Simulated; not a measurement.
# LiF (001) on Pt(100): work function and capacitance, part 3 of 7

Wanted: Δφ, ε and EOT of LiF (001) on Pt(100).

Plane-wave DFT, PBE-D3(BJ), built-in PAW (the session's first sound run).

So far, work function, upper face (eV): step 2 (the bare metal) 5.58; step 3 (6 atoms, units 1) 5.34.

## 7. Relaxing in the field, 6 atoms, units 1, field 0.1 V/Å

This step: plane-wave DFT, PBE-D3(BJ), built-in PAW.

Now the atoms may follow the field. A weak field makes forces of meV/Å to tens of meV/Å, so the force tolerance is set well below the usual one.

File input.yaml:

```yaml
crystal:
  lattice:
    - [2.84964033, 0.0, 0.0]
    - [0.0, 2.84964033, 0.0]
    - [0.0, 0.0, 26.5232486265]
  atoms:
    - { symbol: Pt, position: [0.5, 0.5, 0.3393249495] }
    - { symbol: Pt, position: [0.0, 0.0, 0.4116042883] }
    - { symbol: Pt, position: [0.5, 0.5, 0.4821348463] }
    - { symbol: Pt, position: [0.0, 0.0, 0.5520430209] }
    - { symbol: Li, position: [0.0, 0.0, 0.6673194011] }
    - { symbol: F, position: [0.5, 0.5, 0.6683203528] }
kpoints:
  mp_grid: { grid: [12, 12, 1] }
hamiltonian:
  xc: pbe
  dispersion: d3bj
scf:
  occupations: { method: fermi_dirac, width: 0.1 }
  convergence: { dr2_threshold: 1.0e-10 }
efield:
  axis: 3
  dipole_correction: true
  ramp_position: 0.97
  ramp_width: 0.06
  amplitude: 0.1
relax:
  f_tol: 0.001
  max_steps: 60
  constraints: [{ sites: [0, 1] }]
output:
  write_potential: true
  write_density: true
  volumetric_format: npy
```

On the command line:

```
$ dft run input.yaml --threads 4 --pin off --max-ram 8192MiB --backend cpu --events-out ev --progress --plain --runs-dir out
```

Numbers of over 12 decimals in the logs are rounded to 6 here.

The program printed:

```text
[...]
Crystal: 6 atoms, lattice volume = 215.381 Å³
Basis set: ecut = 420 eV, 4253 PW (Γ), exchange–correlation on 40×40×360 points (8 copies of the dense FFT grid, shifted against one another)
Bands: 50, of which v1, the nominal top of the filled ones, is band 41 counted from 1 (40 counted from 0)
Symmetry: 8 space group operations
[...]
k-points: 28 of 144
[...]
SCF iter   1: F=—  HF=-51112.030393 eV  |F-HF|=—  |Δ(HF+E_count)|=         —  Δρ=6.66e-2  dr2=1.93e1  ethr=3.10e-3  p=0.052 e·Å  D=4.40e-2 V/Å  ΔV_dip=-1.17 eV  dr2_dipole=1.30e0  V_vac-E_F(+/−)=5.34/4.08 eV  ⟨swp⟩=7.9  Hψ=5786  notcnv=0  defer=12
[...]
SCF iter  19: F=-51108.574398 eV  HF=-51108.574398 eV  |F-HF|=1.96e-10  |Δ(HF+E_count)|=   1.99e-9  Δρ=9.93e-8  dr2=3.60e-11  ethr=1.00e-12  p=0.057 e·Å  D=4.78e-2 V/Å  ΔV_dip=-1.27 eV  dr2_dipole=3.53e-13  V_vac-E_F(+/−)=6.08/4.92 eV  ⟨swp⟩=6.4  Hψ=7312  notcnv=0
SCF 1 converged in 19 iterations: F = -51108.574398 eV  dr2 = 3.60e-11
[...]
relax step   1: F+E_penalty+E_count = -51108.57439794 eV  Δ(F+E_penalty+E_count) = +0.000e0 eV  max|allowed force component| = 4.367e-2 eV/Å  Δτ_max = 0.0000 Å  (19 SCF iters, accepted)
[...]
SCF iter  10: F=-51108.574604 eV  HF=-51108.574604 eV  |F-HF|=1.02e-10  |Δ(HF+E_count)|=   2.27e-9  Δρ=5.76e-8  dr2=2.69e-11  ethr=1.00e-12  p=0.063 e·Å  D=5.31e-2 V/Å  ΔV_dip=-1.41 eV  dr2_dipole=9.07e-14  V_vac-E_F(+/−)=5.94/4.92 eV  ⟨swp⟩=7.2  Hψ=7042  notcnv=0
SCF 2 converged in 10 iterations: F = -51108.574604 eV  dr2 = 2.69e-11
relax step   2: F+E_penalty+E_count = -51108.57460383 eV  Δ(F+E_penalty+E_count) = -2.059e-4 eV  max|allowed force component| = 1.311e-2 eV/Å  Δτ_max = 0.0195 Å  (10 SCF iters, accepted)
SCF iter   1: F=—  HF=-51108.575109 eV  |F-HF|=—  |Δ(HF+E_count)|=         —  Δρ=3.39e-4  dr2=1.15e-3  ethr=9.52e-6  p=0.063 e·Å  D=5.31e-2 V/Å  ΔV_dip=-1.41 eV  dr2_dipole=1.12e-4  V_vac-E_F(+/−)=5.93/4.92 eV  ⟨swp⟩=2.4  Hψ=2543  notcnv=0  defer=45
[...]
SCF iter  10: F=-51108.574640 eV  HF=-51108.574640 eV  |F-HF|=4.73e-10  |Δ(HF+E_count)|=   2.75e-9  Δρ=1.28e-7  dr2=8.40e-11  ethr=1.00e-12  p=0.062 e·Å  D=5.20e-2 V/Å  ΔV_dip=-1.38 eV  dr2_dipole=5.22e-13  V_vac-E_F(+/−)=5.96/4.92 eV  ⟨swp⟩=7.1  Hψ=7083  notcnv=0
SCF 3 converged in 10 iterations: F = -51108.574640 eV  dr2 = 8.40e-11
relax step   3: F+E_penalty+E_count = -51108.57463988 eV  Δ(F+E_penalty+E_count) = -3.604e-5 eV  max|allowed force component| = 4.435e-3 eV/Å  Δτ_max = 0.0098 Å  (10 SCF iters, accepted)
SCF iter   1: F=—  HF=-51108.574942 eV  |F-HF|=—  |Δ(HF+E_count)|=         —  Δρ=6.74e-5  dr2=5.53e-5  ethr=3.35e-7  p=0.062 e·Å  D=5.20e-2 V/Å  ΔV_dip=-1.38 eV  dr2_dipole=1.34e-5  V_vac-E_F(+/−)=5.97/4.92 eV  ⟨swp⟩=2.1  Hψ=2367  notcnv=0  defer=45
[...]
SCF iter   8: F=-51108.574643 eV  HF=-51108.574643 eV  |F-HF|=4.80e-10  |Δ(HF+E_count)|=   1.43e-9  Δρ=8.78e-8  dr2=3.70e-11  ethr=1.00e-12  p=0.062 e·Å  D=5.19e-2 V/Å  ΔV_dip=-1.38 eV  dr2_dipole=1.46e-13  V_vac-E_F(+/−)=5.97/4.92 eV  ⟨swp⟩=7.2  Hψ=7157  notcnv=0
SCF 4 converged in 8 iterations: F = -51108.574643 eV  dr2 = 3.70e-11
relax step   4: F+E_penalty+E_count = -51108.57464262 eV  Δ(F+E_penalty+E_count) = -2.740e-6 eV  max|allowed force component| = 3.478e-4 eV/Å  Δτ_max = 0.0014 Å  (8 SCF iters, accepted)
[...]
SCF converged after 8 iterations
Free energy (F): -51108.574643 eV
[...]
Internal energy: -51108.364627 eV  (E = F + TS)
E sigma→0 (E₀):  -51108.469635 eV
Entropy (-TS):   -0.210015 eV (-35.003 meV/atom)
Fermi energy:    3.229002 eV
Dipole field:    D = 0.051939 V/Å  (p = 0.061821 e·Å, saw-weighted, corrected)
Work function:   not extracted (applied field tilts the vacuum); planar V_es + V_field profile in the machine report
[...]
--- Forces (eV/Å), atoms counted from 1 ---
  atom   1  Pt    -0.00000000     0.00000000     0.38419097
  atom   2  Pt     0.00000000     0.00000000    -0.38459628
  atom   3  Pt    -0.00000000     0.00000000    -0.00002079
  atom   4  Pt    -0.00000000     0.00000000     0.00034781
  atom   5  Li    -0.00000000     0.00000000    -0.00002339
  atom   6  F      0.00000000     0.00000000     0.00009620
  max |Σ_I F_I| component: 5.47e-6 eV/Å
--- Band table (eV; the first three rows and the last of 28) ---
  k-point 0: bands = [... 37 lower, 2.2196, 2.4326, 2.4326, 3.0219, 3.2974, 3.4579, 3.4579, 3.9235, ... 5 higher]
  k-point 1: bands = [... 37 lower, 1.8993, 2.1568, 2.6696, 2.8694, 3.0684, 3.2184, 3.5238, 4.3745, ... 5 higher]
  k-point 2: bands = [... 37 lower, 1.9273, 1.9512, 2.6381, 2.6712, 2.9387, 3.2150, 3.5469, 5.2135, ... 5 higher]
  k-point 27: bands = [... 37 lower, 3.3312, 3.3838, 3.9380, 4.0343, 6.2147, 6.2147, 9.2904, 9.2904, ... 5 higher]
--- Relaxed structure (4 steps of the walk, 4 accepted, 0 SCFs on fresh bases) ---
  F+E_penalty+E_count = -51108.57464262 eV   max|allowed force component| = 3.478e-4 eV/Å
  atoms:
    - { symbol: Pt, position: [0.5, 0.5, 0.339325] }
    - { symbol: Pt, position: [0.0, 0.0, 0.411604] }
    - { symbol: Pt, position: [0.5, 0.5, 0.482134] }
    - { symbol: Pt, position: [0, 0.0, 0.552036] }
    - { symbol: Li, position: [0, 0.0, 0.667340] }
    - { symbol: F, position: [0.5, 0.5, 0.667916] }
```

The job ended after 56 s (4 threads of Arm Neoverse N1, shared host; peak memory 0.62 GiB).

Relaxation path:

| step | energy less that of the first step (eV) | largest force component (eV/Å) |
| --- | --- | --- |
| 1 | 0.0000 | 0.0437 |
| 2 | -0.0002 | 0.0131 |
| 3 | -0.0002 | 0.0044 |
| 4 | -0.0002 | 0.0003 |

The run keeps the 8 symmetry operations that it works with, so distortions that break them were not tested.

The atoms that moved most (Å):

| atom | dx | dy | dz | length |
| --- | --- | --- | --- | --- |
| F6 | 0.000 | 0.000 | -0.011 | 0.011 |

Final coordinates:

```xyz
6
Lattice="2.8496 0.0000 0.0000 0.0000 2.8496 0.0000 0.0000 0.0000 26.5232" Properties=species:S:1:pos:R:3
Pt    1.4248    1.4248    9.0000
Pt    0.0000    0.0000   10.9171
Pt    1.4248    1.4248   12.7878
Pt    0.0000    0.0000   14.6418
Li    0.0000    0.0000   17.7000
F     1.4248    1.4248   17.7153
```

This step gave:

```yaml
energy_at_zero_smearing: -51108.4696 eV
dipole_along_the_normal: 0.06182 e·Å
```

The relaxation took 4 steps and lowered the energy by 2.4e-4 eV; the largest force on the free atoms ends at 3.5e-4 eV/Å.

The dipole is 0.0618 e·Å.

## 8. Relaxing in the field, 6 atoms, units 1, field -0.1 V/Å

The opposite sign, again from the field-free geometry; the difference of the two cancels what relaxes without a field.

Edit input.yaml of step 7 so:

```diff
@@ -25,3 +25,3 @@
   ramp_width: 0.06
-  amplitude: 0.1
+  amplitude: -0.1
 relax:
```

The program printed:

```text
[...]
Crystal: 6 atoms, lattice volume = 215.381 Å³
Basis set: ecut = 420 eV, 4253 PW (Γ), exchange–correlation on 40×40×360 points (8 copies of the dense FFT grid, shifted against one another)
Bands: 50, of which v1, the nominal top of the filled ones, is band 41 counted from 1 (40 counted from 0)
Symmetry: 8 space group operations
[...]
k-points: 28 of 144
[...]
SCF iter   1: F=—  HF=-51111.991706 eV  |F-HF|=—  |Δ(HF+E_count)|=         —  Δρ=6.64e-2  dr2=1.90e1  ethr=3.10e-3  p=-0.052 e·Å  D=-4.40e-2 V/Å  ΔV_dip=1.17 eV  dr2_dipole=1.28e0  V_vac-E_F(+/−)=4.13/5.40 eV  ⟨swp⟩=7.9  Hψ=5826  notcnv=0  defer=9
[...]
SCF iter  21: F=-51108.572151 eV  HF=-51108.572151 eV  |F-HF|=1.46e-11  |Δ(HF+E_count)|=  8.22e-10  Δρ=7.55e-8  dr2=1.78e-11  ethr=1.00e-12  p=-0.034 e·Å  D=-2.89e-2 V/Å  ΔV_dip=0.77 eV  dr2_dipole=3.24e-15  V_vac-E_F(+/−)=4.53/6.20 eV  ⟨swp⟩=7.0  Hψ=6883  notcnv=0
SCF 1 converged in 21 iterations: F = -51108.572151 eV  dr2 = 1.78e-11
[...]
relax step   1: F+E_penalty+E_count = -51108.57215051 eV  Δ(F+E_penalty+E_count) = +0.000e0 eV  max|allowed force component| = 4.437e-2 eV/Å  Δτ_max = 0.0000 Å  (21 SCF iters, accepted)
[...]
SCF iter  10: F=-51108.572360 eV  HF=-51108.572360 eV  |F-HF|=3.49e-10  |Δ(HF+E_count)|=   1.25e-9  Δρ=7.52e-8  dr2=4.30e-11  ethr=1.00e-12  p=-0.041 e·Å  D=-3.44e-2 V/Å  ΔV_dip=0.91 eV  dr2_dipole=1.66e-14  V_vac-E_F(+/−)=4.68/6.20 eV  ⟨swp⟩=7.2  Hψ=7052  notcnv=0
SCF 2 converged in 10 iterations: F = -51108.572360 eV  dr2 = 4.30e-11
relax step   2: F+E_penalty+E_count = -51108.57236035 eV  Δ(F+E_penalty+E_count) = -2.098e-4 eV  max|allowed force component| = 1.354e-2 eV/Å  Δτ_max = 0.0209 Å  (10 SCF iters, accepted)
SCF iter   1: F=—  HF=-51108.572904 eV  |F-HF|=—  |Δ(HF+E_count)|=         —  Δρ=3.46e-4  dr2=1.23e-3  ethr=9.95e-6  p=-0.041 e·Å  D=-3.44e-2 V/Å  ΔV_dip=0.91 eV  dr2_dipole=1.24e-4  V_vac-E_F(+/−)=4.68/6.21 eV  ⟨swp⟩=2.8  Hψ=2551  notcnv=0  defer=45
[...]
SCF iter  10: F=-51108.572399 eV  HF=-51108.572399 eV  |F-HF|=3.42e-10  |Δ(HF+E_count)|=   1.96e-9  Δρ=1.33e-7  dr2=8.49e-11  ethr=1.00e-12  p=-0.039 e·Å  D=-3.32e-2 V/Å  ΔV_dip=0.88 eV  dr2_dipole=6.58e-13  V_vac-E_F(+/−)=4.64/6.20 eV  ⟨swp⟩=7.7  Hψ=7052  notcnv=0
SCF 3 converged in 10 iterations: F = -51108.572399 eV  dr2 = 8.49e-11
relax step   3: F+E_penalty+E_count = -51108.57239913 eV  Δ(F+E_penalty+E_count) = -3.878e-5 eV  max|allowed force component| = 4.371e-3 eV/Å  Δτ_max = 0.0100 Å  (10 SCF iters, accepted)
SCF iter   1: F=—  HF=-51108.572731 eV  |F-HF|=—  |Δ(HF+E_count)|=         —  Δρ=6.40e-5  dr2=4.87e-5  ethr=2.82e-7  p=-0.039 e·Å  D=-3.32e-2 V/Å  ΔV_dip=0.88 eV  dr2_dipole=1.21e-5  V_vac-E_F(+/−)=4.64/6.20 eV  ⟨swp⟩=2.2  Hψ=2400  notcnv=0  defer=45
[...]
SCF iter   8: F=-51108.572402 eV  HF=-51108.572402 eV  |F-HF|=2.47e-10  |Δ(HF+E_count)|=   1.11e-9  Δρ=7.72e-8  dr2=2.89e-11  ethr=1.00e-12  p=-0.039 e·Å  D=-3.31e-2 V/Å  ΔV_dip=0.88 eV  dr2_dipole=2.32e-14  V_vac-E_F(+/−)=4.64/6.20 eV  ⟨swp⟩=7.0  Hψ=7108  notcnv=0
SCF 4 converged in 8 iterations: F = -51108.572402 eV  dr2 = 2.89e-11
relax step   4: F+E_penalty+E_count = -51108.57240173 eV  Δ(F+E_penalty+E_count) = -2.607e-6 eV  max|allowed force component| = 3.572e-4 eV/Å  Δτ_max = 0.0012 Å  (8 SCF iters, accepted)
[...]
SCF converged after 8 iterations
Free energy (F): -51108.572402 eV
[...]
Internal energy: -51108.362326 eV  (E = F + TS)
E sigma→0 (E₀):  -51108.467364 eV
Entropy (-TS):   -0.210076 eV (-35.013 meV/atom)
Fermi energy:    3.249843 eV
Dipole field:    D = -0.033101 V/Å  (p = -0.039399 e·Å, saw-weighted, corrected)
Work function:   not extracted (applied field tilts the vacuum); planar V_es + V_field profile in the machine report
[...]
--- Forces (eV/Å), atoms counted from 1 ---
  atom   1  Pt    -0.00000000     0.00000000     0.38607517
  atom   2  Pt     0.00000000     0.00000000    -0.38568041
  atom   3  Pt    -0.00000000     0.00000000     0.00002896
  atom   4  Pt    -0.00000000     0.00000000    -0.00035721
  atom   5  Li    -0.00000000     0.00000000     0.00002854
  atom   6  F      0.00000000     0.00000000    -0.00010017
  max |Σ_I F_I| component: 5.13e-6 eV/Å
--- Band table (eV; the first three rows and the last of 28) ---
  k-point 0: bands = [... 37 lower, 2.2409, 2.4539, 2.4539, 3.0428, 3.3183, 3.4789, 3.4789, 3.9522, ... 5 higher]
  k-point 1: bands = [... 37 lower, 1.9200, 2.1738, 2.6908, 2.8904, 3.0902, 3.2393, 3.5447, 4.4011, ... 5 higher]
  k-point 2: bands = [... 37 lower, 1.9502, 1.9686, 2.6589, 2.6926, 2.9575, 3.2359, 3.5677, 5.2411, ... 5 higher]
  k-point 27: bands = [... 37 lower, 3.3519, 3.4053, 3.9583, 4.0561, 6.2360, 6.2360, 9.3120, 9.3120, ... 5 higher]
--- Relaxed structure (4 steps of the walk, 4 accepted, 0 SCFs on fresh bases) ---
  F+E_penalty+E_count = -51108.57240173 eV   max|allowed force component| = 3.572e-4 eV/Å
  atoms:
    - { symbol: Pt, position: [0.5, 0.5, 0.339325] }
    - { symbol: Pt, position: [0.0, 0.0, 0.411604] }
    - { symbol: Pt, position: [0.5, 0.5, 0.482139] }
    - { symbol: Pt, position: [0, 0.0, 0.552052] }
    - { symbol: Li, position: [0, 0.0, 0.667333] }
    - { symbol: F, position: [0.5, 0.5, 0.668762] }
```

It took 55 s on 4 threads; peak memory 0.62 GiB.

The steps of the relaxation:

| step | energy less that of the first step (eV) | largest force component (eV/Å) |
| --- | --- | --- |
| 1 | 0.0000 | 0.0444 |
| 2 | -0.0002 | 0.0135 |
| 3 | -0.0002 | 0.0044 |
| 4 | -0.0003 | 0.0004 |

Forces are held to the 8 operations that the run works with; a distortion that breaks them can't arise in this run.

The atoms that moved most (Å):

| atom | dx | dy | dz | length |
| --- | --- | --- | --- | --- |
| F6 | 0.000 | 0.000 | 0.012 | 0.012 |

This step gave:

| Quantity | Value |
| --- | --- |
| energy at zero smearing | -51108.4674 eV |
| dipole along the normal | -0.03940 e·Å |

The relaxation took 4 steps and lowered the energy by 2.5e-4 eV; the largest force on the free atoms ends at 3.6e-4 eV/Å.

The dipole is -0.0394 e·Å.

## 9. Response with the atoms relaxed, 6 atoms, units 1

This step: plane-wave DFT, PBE-D3(BJ), built-in PAW; a film on a metal in a field, atoms relaxed.

The two relaxed runs give the static response.

This step gave:

```
equivalent conductor thickness p/(ε₀AE) : 11.28 Å
distance between the outer atoms        : 8.738 Å
vacuum-equivalent thickness             : -1.016 Å
film thickness                          : 3.096 Å
```

Local field over the applied field, running mean. From the potentials at -0.1 and 0.1 V/Å; running mean over 1.917 and then 2.015 Å. Table of local field over applied field by z:

| z (Å) | local field over applied field |
| --- | --- |
| 4.5 | 0.996 |
| 5.0 | 0.989 |
| 5.5 | 0.970 |
| 6.0 | 0.926 |
| 6.5 | 0.838 |
| 7.0 | 0.695 |
| 7.5 | 0.511 |
| 8.0 | 0.317 |
| 8.5 | 0.156 |
| 9.0 | 0.0543 |
| 9.5 | 0.00767 |
| 10.0 | -0.00288 |
| 10.5 | -0.00194 |
| 11.0 | 2.3e-4 |
| 11.5 | 0.00277 |
| 12.0 | 0.00225 |
| 12.5 | 6.5e-4 |
| 13.0 | 5.3e-4 |
| 13.5 | 0.00118 |
| 14.0 | 0.0118 |
| 14.5 | 0.0449 |
| 15.0 | 0.0713 |
| 15.5 | -0.0473 |
| 16.0 | -0.0391 |
| 16.5 | 0.0846 |
| 17.0 | 0.0928 |
| 17.5 | 0.390 |
| 18.0 | 0.436 |
| 18.5 | 0.306 |
| 19.0 | 0.477 |
| 19.5 | 0.530 |
| 20.0 | 0.713 |
| 20.5 | 0.944 |
| 21.0 | 0.987 |
| 21.5 | 0.997 |
| 22.0 | 0.999 |

From the metal's top layer to the film's top atom it is 3.1 Å, gap included. Seen from far outside, the potential is that of a bare conductor whose surface lies 1.02 Å over the top atom: the vacuum-equivalent thickness, -1.02 Å.

(Part 3 of 7 ends here.)

[Logs are printed without paths, hosts, clocks, repeated set-up lines and the standing remarks that a program may print on its own settings, such as how far it seeks lower states.]

[Hosts, paths, dates, database ids (printed as entryN), source tags and the programs' standing remarks are cut or masked in the printed files.]

[Maps of the electrostatic potential energy from the program leave out the sawtooth potential of an applied field or a dipole correction, so their vacuum need not be flat; planar profiles and work functions include it.]
